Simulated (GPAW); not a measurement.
# As K ELNES/XANES of zinc-blende (GaAs)₁₋ₓ(AlAs)ₓ at x = 0.25 from DFT, part 3 of 3

Aim: the As K edge in zinc-blende (GaAs)₁₋ₓ(AlAs)ₓ at x = 0.25, one member of a composition series.

GPAW 26.7.0; X-ray absorption from dipole matrix elements to empty bands, plane-wave PAW PBE.

So far. Step 5 (Spectrum with XCH, As atom 6): Main maxima below 27 eV (height): 4.4 eV (1.48), 7.2 eV (1.32), 13.4 eV (0.88), 18.4 eV (0.93) and 25.6 eV (1.09). A K edge sees empty p states on the absorber. Step 5 (Spectrum with XCH, As atom 6): The energy difference (zero at 11902 eV) isn't read as a photon energy: for so heavy an absorber the terms left out (the hole's spin, the functional's error) amount to tens of eV or more.

### Step 7. Spectrum with XCH, Ga atom 5

The holes are 8.0 Å apart. The excited electron is kept in the cell, where it fills the lowest empty states and screens the hole. After the field has converged, empty bands are computed with the density fixed and the dipole matrix elements are summed.

The absorber has 4 As at 2.45 Å (tetrahedral).

The input, xas.py:

```python
import numpy as np
from ase import Atoms
from ase.parallel import parprint, paropen
from gpaw import GPAW, PW, FermiDirac, Mixer, MixerDif, setup_paths
from gpaw.test import gen
setup_paths.insert(0, '.')
gen('Ga', name='fch1s', xcname='PBE', corehole=(1, 0, 1), write_xml=True)
from gpaw.mpi import world
world.barrier()

atoms = Atoms('AlAsAlAsGaAsGaAsGaAsGaAsGaAsGaAs',
    cell=[[0, 5.655, 5.655],
     [5.655, 0, 5.655],
     [5.655, 5.655, 0]],
    scaled_positions=[[0.9972783, 0.0001708, 0.9984783],
     [0.1222425, 0.1234614, 0.1237104],
     [0.0015976, 0.0002401, 0.4970674],
     [0.1238599, 0.1231511, 0.6251183],
     [0.0004449, 0.4993184, 0.0014746],
     [0.1260508, 0.6264924, 0.1241877],
     [0.0020584, 0.4989583, 0.4998596],
     [0.1240839, 0.626728, 0.6255558],
     [0.4978313, 0.0008121, 0.9990461],
     [0.6240597, 0.1229917, 0.1267601],
     [0.4998608, 0.9977244, 0.5023197],
     [0.6276593, 0.1241808, 0.6236677],
     [0.5017442, 0.4982757, 0.0003351],
     [0.6252791, 0.6251582, 0.1249334],
     [0.4992386, 0.4996082, 0.5001733],
     [0.6265816, 0.6226001, 0.6253032]],
    pbc=True)
atoms.calc = calc = GPAW(legacy_gpaw=True, mode=PW(400, force_complex_dtype=True), xc='PBE', setups={4: 'fch1s'},
    kpts={'size': (3, 3, 3), 'gamma': True}, occupations=FermiDirac(0.04),
    charge=-1, mixer=Mixer(0.1, 5, 50), maxiter=150,
    convergence={'density': 0.0001, 'eigenstates': 1e-6}, txt='scf.txt')
energy = atoms.get_potential_energy() + calc.get_reference_energy()
ef = calc.get_fermi_level()
out = dict(energy=energy, fermi=ef, forces=atoms.get_forces().tolist())
parprint(f'all-electron energy {energy:.4f} eV, Fermi level {ef:.4f} eV')
ev = np.array([[calc.get_eigenvalues(k, s) for k in range(len(calc.get_ibz_k_points()))] for s in range(calc.get_number_of_spins())])
out['homo'], out['lumo'], out['counts'] = ev[ev < ef].max(), ev[ev > ef].min(), sorted(set((ev < ef).sum((0, 2)).tolist()))
out['filled'] = (ev[:, 0] < ef).sum(1).tolist()

from ase.units import Ha
from gpaw.xas import dipole_matrix_elements
nb = int(calc.get_number_of_electrons() / 2) + 185
top, nb = nb, nb + 8 + nb // 12
nscf = calc.fixed_density(kpts={'size': (4, 4, 4), 'gamma': True}, nbands=nb,
    convergence={'bands': top, 'eigenstates': 5e-3}, maxiter=60, txt='nscf.txt')
cell = atoms.cell.array
ops = [cell.T @ U.T @ np.linalg.inv(cell.T) for U in nscf.wfs.kd.symmetry.op_scc]
filled = [32]  # bands filled in the ground state, by spin
E = np.arange(-6, 30, 0.1)
fwhm = np.interp(E, [4, 25], [1.82, 3.5])
Y, X, zero, highest = 0, 0, 1e9, 1e9
for spin in range(nscf.get_number_of_spins()):
    wfs = nscf.wfs
    mine = wfs.bd.get_slice()  # this rank's bands
    A = dipole_matrix_elements(wfs.setups[4])
    eps = np.zeros((wfs.kd.nibzkpts, nb))
    d = np.zeros((3, A.shape[1], wfs.kd.nibzkpts, nb), complex)
    for kpt in wfs.kpt_u:
        if kpt.s == spin and 4 in kpt.P_ani:
            eps[kpt.k, mine] = kpt.eps_n * Ha
            d[:, :, kpt.k, mine] = (kpt.weight * wfs.nspins / 2) ** 0.5 * np.inner(A, kpt.P_ani[4])
    world.sum(eps)
    world.sum(d)
    T = np.einsum('amkn,bmkn->abkn', d, d.conj()).real
    T = sum(np.einsum('ai,ijkn,bj->abkn', R, T, R) for R in ops) / len(ops)
    empty = np.ones_like(eps, bool) & (np.arange(nb) >= filled[spin])
    zero, highest = min(zero, eps[empty].min()), min(highest, eps[:, top - 1].min())
    lines = [(eps, T, empty)] if spin == 0 else lines + [(eps, T, empty)]
for eps, T, empty in lines:
    f = np.einsum('aakn->akn', T).reshape(3, -1)
    x = eps.ravel() - zero
    w = np.interp(x, E, fwhm) / 2.35482
    g = np.exp(-0.5 * ((E[:, None] - x) / w) ** 2) / (w * (2 * np.pi) ** 0.5)
    Y = Y + (f * empty.ravel()) @ g.T
    X = X + (f * ~empty.ravel()) @ g.T
out.update(E=E.round(2).tolist(), xas=Y.tolist(), xes=X.tolist(), zero=zero, valid=highest - zero, nk=len(eps), nb=nb)
for i in range(0, len(E), 10):
    parprint(f'{E[i]:7.2f}', *(f'{v:10.3e}' for v in Y[:, i]))
import json
with paropen('out.json', 'w') as f:
    json.dump(out, f)
```

On the command line:

```
$ OMP_NUM_THREADS=1 mpirun -n 4 gpaw python xas.py
```

Numbers of over 12 decimals in the logs are rounded to 6 here.

Output:

```text
Input parameters:
  charge: -1
  convergence: {density: 0.0001,
                eigenstates: 1e-06}
  kpts: {gamma: True,
         size: (3, 3, 3)}
  maxiter: 150
  mixer: {backend: pulay,
          beta: 0.1,
          method: separate,
          nmaxold: 5,
          weight: 50}
  mode: {ecut: 400.0,
         force_complex_dtype: True,
         name: pw}
  occupations: {fixmagmom: False,
[...]
*p    :     0.585016
*d    :     0.000000
--------------------------------

Diagonalizing with gridspacing h=0.050

state   all-electron     PAW
-------------------------------
4s:      -0.719303    -0.719529
4p:      -0.414984    -0.415179
*d:                   -0.111571
*f:                   -0.022852
-------------------------------
all-electron energy -812205.0919 eV, Fermi level 6.0756 eV
[...]
28.00  1.206e-07  1.206e-07  1.185e-07
  29.00  1.227e-07  1.227e-07  1.203e-07
[key lines of the parts left out:]
Converged after 17 iterations.
Dipole moment: (-27.203451, -27.601843, -27.606775) |e|*Ang
Free energy:    -75.868138
Fermi level: 6.07555
```

Run time: 4.8 min. Hardware: 4 MPI ranks of Arm Neoverse V2, shared host; peak memory 0.71 GiB.

The Ga K spectrum, Ga atom 5, excited-electron core hole (neutral cell) (energy from the bottom of the conduction band, which holds the excited electron; intensity scaled to a mean of 1 over the first 20 eV):

```csv
E (eV),isotropic,ε ∥ x,ε ∥ z
-2.0,0.00,0.00,0.00
-1.4,0.00,0.00,0.00
-0.8,0.01,0.01,0.01
-0.2,0.06,0.06,0.06
0.4,0.19,0.19,0.19
1.0,0.43,0.43,0.42
1.6,0.73,0.74,0.71
2.2,1.05,1.06,1.01
2.8,1.34,1.36,1.30
3.4,1.65,1.66,1.63
4.0,1.89,1.87,1.93
4.6,1.85,1.81,1.93
5.2,1.54,1.51,1.61
5.8,1.22,1.21,1.25
6.4,1.04,1.05,1.04
7.0,0.99,1.01,0.97
7.6,0.98,1.00,0.93
8.2,0.93,0.96,0.88
8.8,0.88,0.90,0.83
9.4,0.87,0.89,0.84
10.0,0.92,0.93,0.90
10.6,1.01,1.00,1.01
11.2,1.11,1.10,1.13
11.8,1.20,1.19,1.23
12.4,1.23,1.22,1.24
13.0,1.16,1.16,1.17
13.6,1.05,1.05,1.05
14.2,0.92,0.92,0.93
14.8,0.81,0.81,0.82
15.4,0.73,0.72,0.74
16.0,0.68,0.68,0.70
16.6,0.69,0.68,0.71
17.2,0.73,0.72,0.75
17.8,0.78,0.77,0.79
18.4,0.81,0.80,0.81
19.0,0.80,0.80,0.80
19.6,0.78,0.78,0.77
20.2,0.75,0.75,0.74
20.8,0.74,0.74,0.73
21.4,0.74,0.74,0.73
22.0,0.74,0.74,0.74
22.6,0.73,0.73,0.73
23.2,0.72,0.72,0.72
23.8,0.71,0.71,0.71
24.4,0.71,0.71,0.71
25.0,0.71,0.71,0.71
25.6,0.72,0.72,0.72
26.2,0.74,0.74,0.74
26.8,0.76,0.76,0.76
27.4,0.78,0.78,0.77
```

Main maxima below 27 eV (height): 4.2 eV (1.92), 12.2 eV (1.23) and 18.6 eV (0.81). 

The energy difference (zero at 10401 eV) isn't read as a photon energy: for so heavy an absorber the terms left out (the hole's spin, the functional's error) amount to tens of eV or more.

### Step 8. Outcome

| Item | Value |
| --- | --- |
| absorber and edge | As K, atom 6 of the ground-state input (counted from 1) |
| surroundings | 1 Al at 2.44 Å and 3 Ga at 2.45 Å (tetrahedral) |
| highest intensity below 24 eV | 4.4 eV above the zero, height 1.48 |

In words: The As K edge of atom 6, with 1 Al at 2.44 Å and 3 Ga at 2.45 Å (tetrahedral), has its highest intensity of the first 24 eV at 4.4 eV above the zero, 1.5 times the mean level of the first 20 eV (Gaussian full width 2.14 eV up to 4 eV, rising linearly to 3.5 eV at 25 eV). The script folds with a Gaussian, whereas the core hole's own line is a Lorentzian, so the onset is too steep and the first peak too high.

[Banner, clock and machine lines of the logs are left out without a mark of their own.]

[Logs are printed without paths, hosts, clocks, repeated set-up lines and the standing remarks that a program may print on its own settings, such as how far it seeks lower states.]

[Hosts, paths, dates, database ids (printed as entryN), source tags and the programs' standing remarks are cut or masked in the printed files.]

[Lists of maxima count a maximum above −3 eV only where it reaches 4 % of the highest in the window and stands out from its surroundings by 2 % of it (1.5 % where it reaches 55 %); shoulders and weaker maxima are passed over, and of the rest the first, up to two pre-edge ones and the few strongest are named.]
